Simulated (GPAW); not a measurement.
# Near-edge structure at the Se K edge of zinc-blende (ZnSe)₁₋ₓ(CdSe)ₓ at x = 0.125, part 2 of 3

Aim: the Se K edge in zinc-blende (ZnSe)₁₋ₓ(CdSe)ₓ at x = 0.125, one member of a composition series.

GPAW 26.7.0; X-ray absorption from dipole matrix elements to empty bands, plane-wave PAW revPBE.

So far. Step 3 (The field without a hole): The mesh shows a gap of 1.27 eV. The excited electron is kept all the same, so that all members of the series, with or without a gap, are treated alike.

## 5. Spectrum with XCH, Se atom 2

The holes are 8.1 Å apart. In GPAW the data set carries the hole's charge, so charge=0 means a charged cell and charge=-1 a neutral one. The excited electron is kept in the cell, where it fills the lowest empty states and screens the hole. After the field has converged, empty bands are computed with the density fixed and the dipole matrix elements are summed.

The absorber has 3 Zn at 2.44 Å and 1 Cd at 2.59 Å (distorted tetrahedral).

Input file xas.py:

```python
import numpy as np
from ase import Atoms
from ase.parallel import parprint, paropen
from gpaw import GPAW, PW, FermiDirac, Mixer, MixerDif, setup_paths
from gpaw.test import gen
setup_paths.insert(0, '.')
gen('Se', name='fch1s', xcname='revPBE', corehole=(1, 0, 1), write_xml=True)
from gpaw.mpi import world
world.barrier()

atoms = Atoms('CdSeZnSeZnSeZnSeZnSeZnSeZnSeZnSe',
    cell=[[0, 5.71575, 5.71575],
     [5.71575, 0, 5.71575],
     [5.71575, 5.71575, 0]],
    scaled_positions=[[0.998733, 0.9998116, 0.9987116],
     [0.1293452, 0.1298804, 0.1309405],
     [0.99982, 0.9976163, 0.501104],
     [0.1313244, 0.1307985, 0.60668],
     [0.998929, 0.5001104, 0.999555],
     [0.1311456, 0.6074062, 0.1302363],
     [0.9997735, 0.5007282, 0.5002843],
     [0.1254681, 0.6241659, 0.6254988],
     [0.4993076, 0.9995833, 0.0000668],
     [0.6065737, 0.1311915, 0.1315297],
     [0.5011971, 0.001574, 0.5016988],
     [0.6258622, 0.1261217, 0.6260461],
     [0.5014368, 0.5013708, 0.9991112],
     [0.6248805, 0.6253321, 0.1257235],
     [0.5006298, 0.5016313, 0.5012777],
     [0.6257989, 0.6273278, 0.6251663]],
    pbc=True)
atoms.calc = calc = GPAW(legacy_gpaw=True, mode=PW(400, force_complex_dtype=True), xc='revPBE', setups={1: 'fch1s'},
    kpts={'size': (3, 3, 3), 'gamma': True}, occupations=FermiDirac(0.04),
    charge=-1, mixer=Mixer(0.1, 5, 50), maxiter=150,
    convergence={'density': 0.0001, 'eigenstates': 1e-6}, txt='scf.txt')
energy = atoms.get_potential_energy() + calc.get_reference_energy()
ef = calc.get_fermi_level()
out = dict(energy=energy, fermi=ef, forces=atoms.get_forces().tolist())
parprint(f'all-electron energy {energy:.4f} eV, Fermi level {ef:.4f} eV')
ev = np.array([[calc.get_eigenvalues(k, s) for k in range(len(calc.get_ibz_k_points()))] for s in range(calc.get_number_of_spins())])
out['homo'], out['lumo'], out['counts'] = ev[ev < ef].max(), ev[ev > ef].min(), sorted(set((ev < ef).sum((0, 2)).tolist()))
out['filled'] = (ev[:, 0] < ef).sum(1).tolist()

from ase.units import Ha
from gpaw.xas import dipole_matrix_elements
nb = int(calc.get_number_of_electrons() / 2) + 191
top, nb = nb, nb + 8 + nb // 12
nscf = calc.fixed_density(kpts={'size': (4, 4, 4), 'gamma': True}, nbands=nb,
    convergence={'bands': top, 'eigenstates': 5e-3}, maxiter=60, txt='nscf.txt')
cell = atoms.cell.array
ops = [cell.T @ U.T @ np.linalg.inv(cell.T) for U in nscf.wfs.kd.symmetry.op_scc]
filled = [72]  # bands filled in the ground state, by spin
E = np.arange(-6, 30, 0.1)
fwhm = np.interp(E, [4, 25], [2.33, 3.5])
Y, X, zero, highest = 0, 0, 1e9, 1e9
for spin in range(nscf.get_number_of_spins()):
    wfs = nscf.wfs
    mine = wfs.bd.get_slice()  # this rank's bands
    A = dipole_matrix_elements(wfs.setups[1])
    eps = np.zeros((wfs.kd.nibzkpts, nb))
    d = np.zeros((3, A.shape[1], wfs.kd.nibzkpts, nb), complex)
    for kpt in wfs.kpt_u:
        if kpt.s == spin and 1 in kpt.P_ani:
            eps[kpt.k, mine] = kpt.eps_n * Ha
            d[:, :, kpt.k, mine] = (kpt.weight * wfs.nspins / 2) ** 0.5 * np.inner(A, kpt.P_ani[1])
    world.sum(eps)
    world.sum(d)
    T = np.einsum('amkn,bmkn->abkn', d, d.conj()).real
    T = sum(np.einsum('ai,ijkn,bj->abkn', R, T, R) for R in ops) / len(ops)
    empty = np.ones_like(eps, bool) & (np.arange(nb) >= filled[spin])
    zero, highest = min(zero, eps[empty].min()), min(highest, eps[:, top - 1].min())
    lines = [(eps, T, empty)] if spin == 0 else lines + [(eps, T, empty)]
for eps, T, empty in lines:
    f = np.einsum('aakn->akn', T).reshape(3, -1)
    x = eps.ravel() - zero
    w = np.interp(x, E, fwhm) / 2.35482
    g = np.exp(-0.5 * ((E[:, None] - x) / w) ** 2) / (w * (2 * np.pi) ** 0.5)
    Y = Y + (f * empty.ravel()) @ g.T
    X = X + (f * ~empty.ravel()) @ g.T
out.update(E=E.round(2).tolist(), xas=Y.tolist(), xes=X.tolist(), zero=zero, valid=highest - zero, nk=len(eps), nb=nb)
for i in range(0, len(E), 10):
    parprint(f'{E[i]:7.2f}', *(f'{v:10.3e}' for v in Y[:, i]))
import json
with paropen('out.json', 'w') as f:
    json.dump(out, f)
```

Command:

```console
$ OMP_NUM_THREADS=1 mpirun -n 4 gpaw python xas.py
```

Numbers of over 12 decimals in the logs are rounded to 6 here.

Output:

```text
Input parameters:
  charge: -1
  convergence: {density: 0.0001,
                eigenstates: 1e-06}
  kpts: {gamma: True,
         size: (3, 3, 3)}
  maxiter: 150
  mixer: {backend: pulay,
          beta: 0.1,
          method: separate,
          nmaxold: 5,
          weight: 50}
  mode: {ecut: 400.0,
         force_complex_dtype: True,
         name: pw}
  occupations: {fixmagmom: False,
                name: fermi-dirac,
                width: 0.04}
  setups: {1: fch1s}
  xc: revPBE

Initialize ...

[... PAW data sets ...]

Reference energy: -1010398.667455  # eV

Spin-paired calculation

[... convergence settings ...]
Symmetries present (total): 1
  [... symmetry matrices ...]

27 k-points: 3 x 3 x 3 Monkhorst-Pack grid
14 k-points in the irreducible part of the Brillouin zone
       k-points in crystal coordinates                weights
   0:     0.00000000    0.00000000    0.00000000          1/27
   1:     0.00000000    0.00000000    0.33333333          2/27
   2:     0.00000000    0.33333333   -0.33333333          2/27
   3:     0.00000000    0.33333333    0.00000000          2/27
   4:     0.00000000    0.33333333    0.33333333          2/27
   5:     0.33333333   -0.33333333   -0.33333333          2/27
   6:     0.33333333   -0.33333333    0.00000000          2/27
   7:     0.33333333   -0.33333333    0.33333333          2/27
   8:     0.33333333    0.00000000   -0.33333333          2/27
   9:     0.33333333    0.00000000    0.00000000          2/27
          ...
  13:     0.33333333    0.33333333    0.33333333          2/27

Wave functions: Plane wave expansion
  Cutoff energy: 400.000 eV
  Number of coefficients (min, max): 6765, 6855
  Pulay-stress correction: 0.000000 eV/Ang^3 (de/decut=0.000000)
  Using FFTW library
  Wavefunction extrapolation:
    Improved wavefunction reuse through dual PAW basis

Occupation numbers: Fermi-Dirac:
  width: 0.0400  # eV

Eigensolver
   Davidson(niter=2)

Densities:
  Coarse grid: 40*40*40 grid
  Fine grid: 80*80*80 grid
  Total Charge: 0.000000

Density mixing:
  Method: separate
  Backend: pulay
  Linear mixing parameter: 0.1
  old densities: 5
  Width of damping distribution: 1.1
  Damping of long wavelength oscillations: 50

[... Hamiltonian set-up ...]
Number of atoms: 16
Number of atomic orbitals: 104
Number of bands in calculation: 91
Number of valence electrons: 145
Bands to converge: occupied

... initialized

Initializing position-dependent things.

Density initialized from atomic densities
Creating initial wave functions:
  91 bands from LCAO basis set

                                      Cd

                             Zn
                               Zn

                      Zn

                         Se
                  Zn         Zn
                Se  Zn
                  Se

         Se            Se
             Zn
              Se
                Se

       Se

Atomic positions and initial magnetic moments

Positions:
   0 Cd    11.423059   11.416894   11.423181    ( 0.0000,  0.0000,  0.0000)
   1 Se     1.490787    1.487728    1.481669    ( 0.0000,  0.0000,  0.0000)
   2 Zn     8.566311    8.578906   11.416847    ( 0.0000,  0.0000,  0.0000)
   3 Se     4.215243    4.218249    1.498229    ( 0.0000,  0.0000,  0.0000)
   4 Zn     8.571713   11.422835    8.568134    ( 0.0000,  0.0000,  0.0000)
   5 Se     4.216180    1.493994    4.221377    ( 0.0000,  0.0000,  0.0000)
   6 Zn     5.721537    8.573955    8.576493    ( 0.0000,  0.0000,  0.0000)
[...]
13 Se     4.292846    4.290265    7.145903    ( 0.0000,  0.0000,  0.0000)
  14 Zn     5.732377    5.726653    5.728674    ( 0.0000,  0.0000,  0.0000)
  15 Se     7.158943    7.150204    7.162559    ( 0.0000,  0.0000,  0.0000)

Unit cell:
           periodic     x           y           z      points  spacing
  1. axis:    yes    0.000000    5.715750    5.715750    40     0.1650
  2. axis:    yes    5.715750    0.000000    5.715750    40     0.1650
  3. axis:    yes    5.715750    5.715750    0.000000    40     0.1650

  Lengths:   8.083291   8.083291   8.083291
  Angles:   60.000000  60.000000  60.000000

Effective grid spacing dv^(1/3) = 0.1800

iter:   1   -54.212813
iter:   2   -53.501575   -0.53  -1.26
iter:   3   -51.577925   -1.04  -1.31
iter:   4   -51.622772   -1.82  -1.60
iter:   5   -51.614095c  -2.25  -1.63
iter:   6   -51.609980c  -3.06  -2.01
iter:   7   -51.595358c  -2.82  -2.34
iter:   8   -51.595844c  -3.59  -2.80
iter:   9   -51.594376c  -3.94  -3.06
iter:  10   -51.594353c  -4.81  -3.19
iter:  11   -51.594392c  -5.44  -3.41
iter:  12   -51.594436c  -5.17  -3.48
iter:  13   -51.594436c  -5.91  -3.83
iter:  14   -51.594424c  -6.26c -3.89
iter:  15   -51.594426c  -6.91c -4.21c

Converged after 15 iterations.

Dipole moment: (-25.785581, -25.551179, -25.845636) |e|*Ang

Energy contributions relative to reference atoms: (reference = -1010398.667455)

Kinetic:       +152.277644
Potential:     -134.672512
External:        +0.000000
XC:             -68.587219
Entropy (-ST):   -0.016436
Local:           -0.604121
SIC:             +0.000000
--------------------------
Free energy:    -51.602644
Extrapolated:   -51.594426

Showing only first 2 kpts
 Kpt  Band  Eigenvalues  Occupancy
  0    70      3.94341    2.00000
  0    71      3.94402    2.00000
  0    72      5.00997    2.00000
  0    73      6.31014    1.99584

  1    70      3.68243    2.00000
  1    71      3.71880    2.00000
  1    72      6.18664    1.99981
[...]
Fermi level: 6.55708

No gap
No difference between direct/indirect transitions

Forces in eV/Ang:
  0 Cd   -0.56898   -0.56789   -0.57538
  1 Se    0.09904    0.09154    0.09462
  2 Zn    0.59827    0.59453   -0.69703
  3 Se   -0.01910   -0.02647    0.03454
  4 Zn    0.59750   -0.70902    0.59560
  5 Se   -0.02278    0.03741   -0.02292
  6 Zn    0.13209   -0.03051   -0.02433
[...]
13 Se    0.01781    0.01162   -0.08623
 14 Zn    0.02289    0.02993    0.03705
 15 Se   -0.02970   -0.01778   -0.03494
Scalar-relativistic atomic revPBE calculation for Se (Selenium, Z=34)
Core hole in 1s state (1s occupation: 1.0)
600 radial gridpoints.
|------------------------------------------------|
|------------------------------------------------|
[... the atom generator's iteration count ...]

Energy contributions:
-------------------------
Kinetic:    +1995.481574
XC:           -77.482639
Potential:  -3880.559657
-------------------------
Total:      -1962.560722

state      eigenvalue         ekin         rmax
-----------------------------------------------
1s^1.0 :  -474.677942   596.411018        0.029
2s^2.0 :   -62.893961   119.786899        0.161
2p^6.0 :   -56.458666   117.817713        0.128
3s^2.0 :    -8.982518    28.659067        0.489
3p^6.0 :    -6.776275    26.373243        0.482
3d^10.0:    -2.886747    21.574641        0.430
4s^2.0 :    -1.097571     4.389186        1.424
4p^4.0 :    -0.642289     3.127028        1.630
-----------------------------------------------
(units: Bohr and Hartree)

Generating PAW setup
Kinetic energy of the core from tauc = 1996.649914
Cutoffs:
rc(s)=1.600
rc(p)=1.900
rc(d)=1.600
rc(vbar)=1.440
rc(comp)=1.600
rc(nct)=1.900

Kinetic energy of the core states: 1974.195091
Charge: 1.0
Core electrons: 27.0
Valence electrons: 6.0
Pseudo-core charge: 0.682407
Shape function alpha=3.906
Pseudo-electron charge 7.106942
state    eigenvalue         norm
--------------------------------
4s(2) :    -1.097571     1.139353
*s    :    -0.097571
4p(4) :    -0.642289     1.036457
*p    :     0.357711
*d    :     0.000000
--------------------------------

Diagonalizing with gridspacing h=0.050

state   all-electron     PAW
-------------------------------
4s:      -1.097571    -1.098211
4p:      -0.642289    -0.642865
*d:                   -0.134155
*f:                   -0.020051
-------------------------------
all-electron energy -1010450.2619 eV, Fermi level 6.5571 eV
[...]
27.00  8.912e-08  8.919e-08  8.905e-08
  28.00  7.769e-08  7.776e-08  7.759e-08
  29.00  6.965e-08  6.970e-08  6.956e-08
```

It took 8.4 min on 4 MPI ranks of Arm Neoverse V2, shared host; peak memory 0.87 GiB; 34 min of CPU time.

The Se K spectrum, Se atom 2, excited-electron core hole (neutral cell) (energy from the bottom of the conduction band, which holds the excited electron; intensity scaled to a mean of 1 over the first 20 eV):

| E (eV) | intensity |
| --- | --- |
| -2.00 | 0.00 |
| -1.25 | 0.01 |
| -0.50 | 0.04 |
| 0.25 | 0.18 |
| 1.00 | 0.49 |
| 1.75 | 0.92 |
| 2.50 | 1.26 |
| 3.25 | 1.37 |
| 4.00 | 1.36 |
| 4.75 | 1.36 |
| 5.50 | 1.39 |
| 6.25 | 1.46 |
| 7.00 | 1.47 |
| 7.75 | 1.35 |
| 8.50 | 1.18 |
| 9.25 | 0.98 |
| 10.00 | 0.78 |
| 10.75 | 0.63 |
| 11.50 | 0.59 |
| 12.25 | 0.67 |
| 13.00 | 0.80 |
| 13.75 | 0.93 |
| 14.50 | 1.01 |
| 15.25 | 1.03 |
| 16.00 | 1.01 |
| 16.75 | 0.98 |
| 17.50 | 0.95 |
| 18.25 | 0.89 |
| 19.00 | 0.83 |
| 19.75 | 0.80 |
| 20.50 | 0.82 |
| 21.25 | 0.89 |
| 22.00 | 0.94 |
| 22.75 | 0.96 |
| 23.50 | 0.97 |
| 24.25 | 0.99 |
| 25.00 | 1.04 |
| 25.75 | 1.08 |
| 26.50 | 1.08 |
| 27.25 | 1.01 |
| 28.00 | 0.91 |
| 28.75 | 0.83 |

Main maxima below 28 eV (height): 6.6 eV (1.48), 15.2 eV (1.03) and 26.0 eV (1.09). A K edge sees empty p states on the absorber.

The energy difference (zero at 12695 eV) isn't read as a photon energy: for so heavy an absorber the terms left out (the hole's spin, the functional's error) amount to tens of eV or more.

## 6. Reference energy of the cell

The absorbing element, whose data set is made anew, changes for the next run, so it gets a reference energy of its own.

Input file scf.py:

```python
import numpy as np
from ase import Atoms
from ase.parallel import parprint, paropen
from gpaw import GPAW, PW, FermiDirac, Mixer, MixerDif, setup_paths
from gpaw.test import gen
setup_paths.insert(0, '.')
gen('Zn', name='nch1s', xcname='revPBE', corehole=(1, 0, 0), write_xml=True)
from gpaw.mpi import world
world.barrier()

atoms = Atoms('CdSeZnSeZnSeZnSeZnSeZnSeZnSeZnSe',
    cell=[[0, 5.71575, 5.71575],
     [5.71575, 0, 5.71575],
     [5.71575, 5.71575, 0]],
    scaled_positions=[[0.998733, 0.9998116, 0.9987116],
     [0.1293452, 0.1298804, 0.1309405],
     [0.99982, 0.9976163, 0.501104],
     [0.1313244, 0.1307985, 0.60668],
     [0.998929, 0.5001104, 0.999555],
     [0.1311456, 0.6074062, 0.1302363],
     [0.9997735, 0.5007282, 0.5002843],
     [0.1254681, 0.6241659, 0.6254988],
     [0.4993076, 0.9995833, 0.0000668],
     [0.6065737, 0.1311915, 0.1315297],
     [0.5011971, 0.001574, 0.5016988],
     [0.6258622, 0.1261217, 0.6260461],
     [0.5014368, 0.5013708, 0.9991112],
     [0.6248805, 0.6253321, 0.1257235],
     [0.5006298, 0.5016313, 0.5012777],
     [0.6257989, 0.6273278, 0.6251663]],
    pbc=True)
atoms.calc = calc = GPAW(legacy_gpaw=True, mode=PW(400, force_complex_dtype=True), xc='revPBE', setups={2: 'nch1s'},
    kpts={'size': (3, 3, 3), 'gamma': True}, occupations=FermiDirac(0.02),
    charge=0, mixer=Mixer(0.1, 5, 50), maxiter=150,
    convergence={'density': 0.0001, 'eigenstates': 1e-6}, txt='scf.txt')
energy = atoms.get_potential_energy() + calc.get_reference_energy()
ef = calc.get_fermi_level()
out = dict(energy=energy, fermi=ef, forces=atoms.get_forces().tolist())
parprint(f'all-electron energy {energy:.4f} eV, Fermi level {ef:.4f} eV')
ev = np.array([[calc.get_eigenvalues(k, s) for k in range(len(calc.get_ibz_k_points()))] for s in range(calc.get_number_of_spins())])
out['homo'], out['lumo'], out['counts'] = ev[ev < ef].max(), ev[ev > ef].min(), sorted(set((ev < ef).sum((0, 2)).tolist()))
out['filled'] = (ev[:, 0] < ef).sum(1).tolist()
import json
with paropen('out.json', 'w') as f:
    json.dump(out, f)
```

Command:

```console
$ OMP_NUM_THREADS=1 mpirun -n 4 gpaw python scf.py
```

Output:

```text
Input parameters:
  convergence: {density: 0.0001,
                eigenstates: 1e-06}
  kpts: {gamma: True,
         size: (3, 3, 3)}
  maxiter: 150
  mixer: {backend: pulay,
          beta: 0.1,
          method: separate,
          nmaxold: 5,
          weight: 50}
  mode: {ecut: 400.0,
         force_complex_dtype: True,
         name: pw}
  occupations: {fixmagmom: False,
                name: fermi-dirac,
[...]
*s    :     0.783325
4p(0) :    -0.040034     1.006928
*p    :     0.959966
3d(10):    -0.370382     0.153288
*d    :     0.629618
--------------------------------

Diagonalizing with gridspacing h=0.050

state   all-electron     PAW
-------------------------------
4s:      -0.216675    -0.216841
4p:      -0.040034    -0.040055
3d:      -0.370382    -0.371054
*f:                    0.069890
-------------------------------
all-electron energy -1023145.6792 eV, Fermi level 4.4182 eV
[key lines of the parts left out:]
Converged after 15 iterations.
Dipole moment: (-25.062951, -24.826130, -25.118835) |e|*Ang
Free energy:    -42.881573
Fermi level: 4.41819
```

Elapsed: 76 s, on 4 MPI ranks; peak memory 0.38 GiB.

Reference energy: -1023145.679 eV with the cores included.

(Part 2 of 3 ends here.)

[Banner, clock and machine lines of the logs are left out without a mark of their own.]

[Logs are printed without paths, hosts, clocks, repeated set-up lines and the standing remarks that a program may print on its own settings, such as how far it seeks lower states.]

[Hosts, paths, dates, database ids (printed as entryN), source tags and the programs' standing remarks are cut or masked in the printed files.]

[Lists of maxima count a maximum above −3 eV only where it reaches 4 % of the highest in the window and stands out from its surroundings by 2 % of it (1.5 % where it reaches 55 %); shoulders and weaker maxima are passed over, and of the rest the first, up to two pre-edge ones and the few strongest are named.]
